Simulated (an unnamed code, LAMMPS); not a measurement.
# How settings change the result for glassy 85GeO2-15Li2O (mol %) (78 atoms), part 2 of 3

One fixed geometry of glassy 85GeO2-15Li2O (mol %) (78 atoms) is solved on a ladder of settings. A setting counts as converged where the r.m.s. difference of forces stays under 1 % of the r.m.s. force.

unnamed code; Kohn-Sham DFT, PBE, PAW (set soft_2), plane waves.

The cell: 22 Ge, 8 Li and 48 O. The quench rate of 10 K/ps is orders of magnitude faster than experiment. The starting topology of bonds comes from the classical model. Only the Γ point is sampled, in a cell whose shortest periodic width is 10 Å.

So far. Step 4 (Functional PBEsol): Forces differ from the reference by 100 meV/Å r.m.s., 8.5 % of their size; the pressure by -3.7 GPa and the gap by -0.043 eV.

## Step 5: Cutoff 200 eV

The basis is cut, and this run measures the price in accuracy. It goes from 420 to 200 eV.

This step: Kohn-Sham DFT, PBE, PAW (set soft_2), plane waves (unnamed code).

Contents of input.yaml:

```yaml
crystal:
  lattice:
    - [10.36408, 0.0, 0.0]
    - [0.0, 10.36408, 0.0]
    - [0.0, 0.0, 10.36408]
  atoms:
    [... the 78 atom lines of step 3 ...]
kpoints:
  mp_grid: { grid: [1, 1, 1] }
hamiltonian:
  xc: pbe
scf:
  occupations: { method: fixed }
output:
  forces: true
  stress: true
  populations: intrinsic
  dos:
    method: { smearing: { sigma: 0.08 } }
    de: 0.1
    projected: { site_lists: { Ge: [Ge], Li: [Li], O: [O] } }
  eigenvalues: true
basis:
  ecutwfc: "200 eV"
```

Launch:

```bash
$ dft run input.yaml --threads 4 --pin off --max-ram 8192MiB --backend cpu --events-out ev --progress --plain --runs-dir out
```

Numbers of over 12 decimals in the logs are rounded to 6 here.

The program printed:

```text
Warning: basis.ecutwfc = 200 eV is below the records' recommended 420 eV, and the density's cutoff is lower with it unless basis.ecutrho_ratio is high enough to keep the records' density cutoff: compare with a run at a higher cutoff
[...]
Crystal: 78 atoms, lattice volume = 1113.249 Å³
Basis set: ecut = 200 eV, 7123 PW (Γ), exchange–correlation on 96×96×96 points (8 copies of the dense FFT grid, shifted against one another)
Bands: 388, of which v1, the nominal top of the filled ones, is band 310 counted from 1 (309 counted from 0)
Symmetry: 1 space group operations
[...]
k-points: 1
[...]
SCF iter   1: F=—  HF=-122906.488343 eV  |F-HF|=—  |Δ(HF+E_count)|=         —  Δρ=1.34e-1  dr2=8.04e1  ethr=1.77e-3  ⟨swp⟩=5.0  Hψ=1206  notcnv=0  defer=76
[...]
SCF iter  12: F=-122840.491985 eV  HF=-122840.491985 eV  |F-HF|=7.90e-9  |Δ(HF+E_count)|=   2.88e-9  Δρ=7.84e-7  dr2=4.07e-9  ethr=1.61e-11  ⟨swp⟩=13.0  Hψ=1777  notcnv=0
SCF 1 converged in 12 iterations: F = -122840.491985 eV  dr2 = 4.07e-9
[...]
SCF converged after 12 iterations
Free energy (F): -122840.491985 eV
[...]
Internal energy: -122840.491985 eV  (E = F + TS)
E sigma→0 (E₀):  -122840.491985 eV
Fermi energy:    3.993135 eV
[...]
--- Forces (eV/Å), atoms counted from 1 ---
  atom   1  Ge    -0.38413566     1.46066543    -0.52231970
  atom   2  Ge    -2.25394289    -0.03664775    -0.42406522
  atom   3  Ge    -0.54147966     1.28934107     2.55099595
  atom   4  Ge     0.81095930    -0.77691739    -0.19210047
  atom   5  Ge     1.18292500    -0.25194712    -0.75652119
  atom   6  Ge     0.94289117     1.38107764    -0.33518258
  atom   7  Ge    -0.59416687     1.58729033    -0.28003964
  atom   8  Ge     0.12618444    -0.56148887    -0.06201163
  atom   9  Ge    -0.52647641     0.54389805     1.65132650
  atom  10  Ge    -0.55544031     1.54197822     0.00570153
  atom  11  Ge    -0.93592634     0.57098708     0.48746115
  atom  12  Ge     1.32096745    -0.95985085     0.54649096
  atom  13  Ge    -1.03334745    -0.16377399     1.83060733
  atom  14  Ge    -0.24246794     0.48428917    -0.07567793
[...]
atom  77  O      1.49867115    -2.88272598    -0.10756219
  atom  78  O     -0.18470790     1.24924520    -0.49850678
  max |Σ_I F_I| component: 2.77e-3 eV/Å
--- Stress (GPa, compression-positive) ---
        5.894579       0.853960       1.722289
        0.853962       6.761757      -1.306401
        1.722287      -1.306401       5.242823
  P = ⅓ Tr σ = 5.9664 GPa (59.664 kbar)
--- Band table (eV) ---
[...]
--- intrinsic populations: 78 sites ---
  site symbol       q [e]
     0     Ge     12.4595
     1     Ge     12.3291
     2     Ge     12.3923
[...]
77      O      6.8204
  spilling = -0.000000 (of n_electrons = 620.000000)
```

Wall time 19 s (4 threads of Arm Neoverse N1, shared host); peak memory 0.72 GiB; 60 s of CPU time.

The program notes that the cutoff lies under the one recommended for these potentials.

Forces differ from the reference by 285 meV/Å r.m.s., 24 % of their size, far over a tolerance of 1 %; the energy by +6673 meV/atom, the pressure by -0.88 GPa and the gap by -0.61 eV. The setting is coarser than the default on purpose.

## Step 6: Support functions medium

With localised support functions most steps grow linearly with size, though the diagonalisation grows faster unless the density matrix is cut; this run measures error and cost at this size. Besides, the program derives a nominal cutoff of 464 eV for this run, against the reference's 420.

This step: Kohn-Sham DFT, PBE, PAW (set soft_2), localised support functions (medium) (unnamed code).

input.yaml, the sections that differ from step 5:

```yaml
scf:
  occupations: { method: fixed }
  eigensolver: { kind: { support_functions: { accuracy: medium } } }
  max_iter: 150
output:
  forces: true
  stress: true
  populations: true
  dos:
    method: { smearing: { sigma: 0.1 } }
    de: 0.1
    projected: { site_lists: { Ge: [Ge], Li: [Li], O: [O] } }
  eigenvalues: true
# crystal, kpoints, hamiltonian: as in step 5
# basis: removed
```

The program printed:

```text
Warning: scf.eigensolver.kind.support_functions: disabling space-group detection — the functions' gradient is summed over unrotated k-points, so no spatial operation reduces the k-mesh or symmetrises the density; time reversal is kept, so that k and −k are solved as one point where they differ and the mesh holds both, and exact exchange and, on two spinor components, a DFT+U term hold to it where the run has them: [...]
Warning: basis.ecutwfc = 464 eV, auto-derived: no grid that the accuracy of the support functions lays serves the files at the lower one that their records recommend; a deck with other species or settings can derive another value
settings of this run that can trade accuracy for cost: scf.eigensolver.kind.support_functions [...]
[...]
Crystal: 78 atoms, lattice volume = 1113.249 Å³
Basis set: ecut = 464 eV, 25341 PW (Γ), exchange–correlation on 150×150×150 points (8 copies of the dense FFT grid, shifted against one another)
Bands: 372, of which v1, the nominal top of the filled ones, is band 310 counted from 1 (309 counted from 0)
Symmetry: 1 space group operations
k-points: 1
[...]
SCF iter   1: F=—  HF=-123353.299096 eV  |F-HF|=—  |Δ(HF+E_count)|=         —  Δρ=1.10e-1  dr2=9.57e1  ethr=1.00e-1
[...]
SCF iter  14: F=—  HF=-123361.565908 eV  |F-HF|=—  |Δ(HF+E_count)|=   1.55e-3  Δρ=2.17e-5  dr2=3.13e-6  ethr=1.13e-9  κ⁻¹=8.9e-5(r=7)
SCF iter  15: F=-123361.567185 eV  HF=-123361.567185 eV  |F-HF|=1.70e-7  |Δ(HF+E_count)|=   1.28e-3  Δρ=3.53e-6  dr2=2.46e-7  ethr=5.05e-10
SCF 1 converged in 15 iterations: F = -123361.588191 eV  dr2 = 2.46e-7
[...]
output.dos: on the support functions the solved levels are converged up to 7.610 eV from the Fermi level, so that the curves end at 7.012 eV, below the run's highest bands: a larger scf.n_extra_bands or scf.max_iter (beside forces or a stress its default or more) can extend them
SCF converged after 15 iterations
Stability not checked: this state was not tested for a lower state beside it, because the mixer in use, unlike msr1, does not test its closes by its own steps (another_mixer; see scf.mixing.algorithm and scf.lower_state_search)
Free energy (F): -123361.588191 eV
[...]
Internal energy: -123361.588191 eV  (E = F + TS)
E sigma→0 (E₀):  -123361.588191 eV
Fermi energy:    3.986769 eV
[...]
Σ components = -123361.588191   (vs F -123361.588191, Δ=0.00e0)
--- Forces (eV/Å), atoms counted from 1 ---
  atom   1  Ge    -1.06083521     1.85425798    -0.61088932
  atom   2  Ge    -2.20928574    -0.39138998    -0.51101436
  atom   3  Ge    -0.52742050     0.72894494     2.46273815
  atom   4  Ge     1.06098633    -0.74774049    -0.14660896
[...]
atom  78  O      0.30886826     0.91691214    -0.38068198
  max |Σ_I F_I| component: 2.32e-3 eV/Å
--- Stress (GPa, compression-positive) ---
        6.386967       0.942616       2.023009
        0.942617       7.804129      -0.909282
        2.023009      -0.909283       6.050165
  P = ⅓ Tr σ = 6.7471 GPa (67.471 kbar)
--- Band table (eV) ---
[...]
--- Löwdin populations: 78 sites ---
  site symbol       q [e]
     0     Ge     12.4616
     1     Ge     12.3305
     2     Ge     12.3860
[...]
77      O      6.7583
  spilling = 0.005501 (of n_electrons = 620.000000)
[...]
```

Run time: 4.9 min. Hardware: 4 threads; peak memory 2.9 GiB.

The program notes that the band table was not solved further than the SCF left it and it switched symmetry off.

Keys that differ from the reference: support_functions.accuracy = "medium" and scf.max_iter = 150.

Forces differ from the reference by 4.3 meV/Å r.m.s., 0.36 % of their size, within a tolerance of 1 %; the energy by -7.3 meV/atom and the pressure by -0.098 GPa. It took 4.9 min and 15 cycles; the reference's time can't be set against it, since the two runs asked for unlike analyses.

## Step 7: Functional r2SCAN (500 eV)

The meta-GGA r2SCAN uses the kinetic energy density as well as the density and its gradient. Besides, the cutoff goes from 420 to 500 eV.

This step: Kohn-Sham DFT, r2SCAN, PAW (set soft_2), plane waves (unnamed code).

input.yaml, the sections that differ from step 6:

```yaml
hamiltonian:
  xc: r2scan
scf:
  occupations: { method: fixed }
output:
  forces: true
  stress: true
  populations: true
  dos:
    method: { smearing: { sigma: 0.15 } }
    de: 0.1
    projected: { site_lists: { Ge: [Ge], Li: [Li], O: [O] } }
  eigenvalues: true
# crystal, kpoints: as in step 6
```

The program printed:

```text
[...]
Crystal: 78 atoms, lattice volume = 1113.249 Å³
Basis set: ecut = 500 eV, 28353 PW (Γ), exchange–correlation on 320×320×320 points (64 copies of the dense FFT grid, shifted against one another)
Bands: 388, of which v1, the nominal top of the filled ones, is band 310 counted from 1 (309 counted from 0)
Symmetry: 1 space group operations
[...]
k-points: 1
[...]
SCF iter   1: F=—  HF=-123600.594360 eV  |F-HF|=—  |Δ(HF+E_count)|=         —  Δρ=9.16e-3  dr2=6.51e-1  dr2_τ=4.13e0  ethr=1.77e-3  ⟨swp⟩=5.0  Hψ=1393  notcnv=0  defer=75
[...]
SCF iter   9: F=—  HF=-123601.638572 eV  |F-HF|=—  |Δ(HF+E_count)|=   8.01e-7  Δρ=3.28e-6  dr2=1.18e-7  dr2_τ=1.17e-8  ethr=1.61e-11  ⟨swp⟩=13.0  Hψ=1965  notcnv=0
SCF iter  10: F=-123601.638572 eV  HF=-123601.638572 eV  |F-HF|=2.83e-8  |Δ(HF+E_count)|=   7.43e-8  Δρ=9.63e-7  dr2=1.41e-8  dr2_τ=1.19e-9  ethr=1.61e-11  ⟨swp⟩=5.0  Hψ=1299  notcnv=0
SCF 1 converged in 10 iterations: F = -123601.638572 eV  dr2 = 1.41e-8
[...]
SCF converged after 10 iterations
Free energy (F): -123601.638572 eV
[...]
Internal energy: -123601.638572 eV  (E = F + TS)
E sigma→0 (E₀):  -123601.638572 eV
Fermi energy:    3.586294 eV
[...]
Σ components = -123601.638572   (vs F -123601.638572, Δ=0.00e0)
--- Forces (eV/Å), atoms counted from 1 ---
  atom   1  Ge    -1.04774885     1.80701257    -0.59343342
  atom   2  Ge    -2.22796534    -0.29247344    -0.59435051
  atom   3  Ge    -0.54127730     0.87446519     2.50994209
  atom   4  Ge     0.89196778    -1.09558136    -0.09578441
[...]
atom  78  O      0.25401384     0.82709298    -0.33854867
  max |Σ_I F_I| component: 4.68e-4 eV/Å
--- Stress (GPa, compression-positive) ---
        1.038333       1.087158       2.158615
        1.087154       2.528393      -1.066778
        2.158620      -1.066772       0.574776
  P = ⅓ Tr σ = 1.3805 GPa (13.805 kbar)
--- Band table (eV) ---
[...]
--- Löwdin populations: 78 sites ---
  site symbol       q [e]
     0     Ge     12.3888
     1     Ge     12.2549
     2     Ge     12.3107
[...]
77      O      6.7940
  spilling = 0.005572 (of n_electrons = 620.000000)
```

It took 91 s on 4 threads; peak memory 3.2 GiB; 5.4 min of CPU time.

Forces differ from the reference by 164 meV/Å r.m.s., 14 % of their size; the pressure by -5.5 GPa and the gap by +0.56 eV. It took 91 s and 10 cycles; the reference's time can't be set against it, since the two runs asked for unlike analyses.

## Step 8: The ladder side by side

Differences are against the plane-wave reference (Kohn-Sham DFT, PBE, PAW (set soft_2), plane waves), whose r.m.s. force component is 1.17 eV/Å. Energies are set beside the reference only for runs with its functional, potentials and electron count. The program adds a Pulay correction for the finite basis to its stress, so pressure follows the cutoff otherwise than in a code without one. Times are for 4 threads of Arm Neoverse N1, shared host. The reference's time includes ELF and grids, which some other runs skip.

```csv
run,"Δ force, r.m.s. (meV/Å)",share of r.m.s. force (%),Δ energy (meV/atom),Δ pressure (GPa),Δ gap (eV),cycles,time,host memory (GiB)
reference,-,-,-,-,-,9,40 s,1.5
functional PBEsol,99.8,8.52,-,-3.66,-0.043,10,38 s,1.5
cutoff 200 eV,285,24.3,6673,-0.879,-0.614,12,19 s,0.72
support functions medium,4.27,0.364,-7.30,-0.098,4.0e-4,15,4.9 min,2.9
functional r2SCAN (500 eV),164,14.0,-,-5.46,0.558,10,91 s,3.2
```

[end of part 2 of 3]

[Logs are printed without paths, hosts, clocks, repeated set-up lines and the standing remarks that a program may print on its own settings, such as how far it seeks lower states.]

[Hosts, paths, dates, database ids (printed as entryN), source tags and the programs' standing remarks are cut or masked in the printed files.]
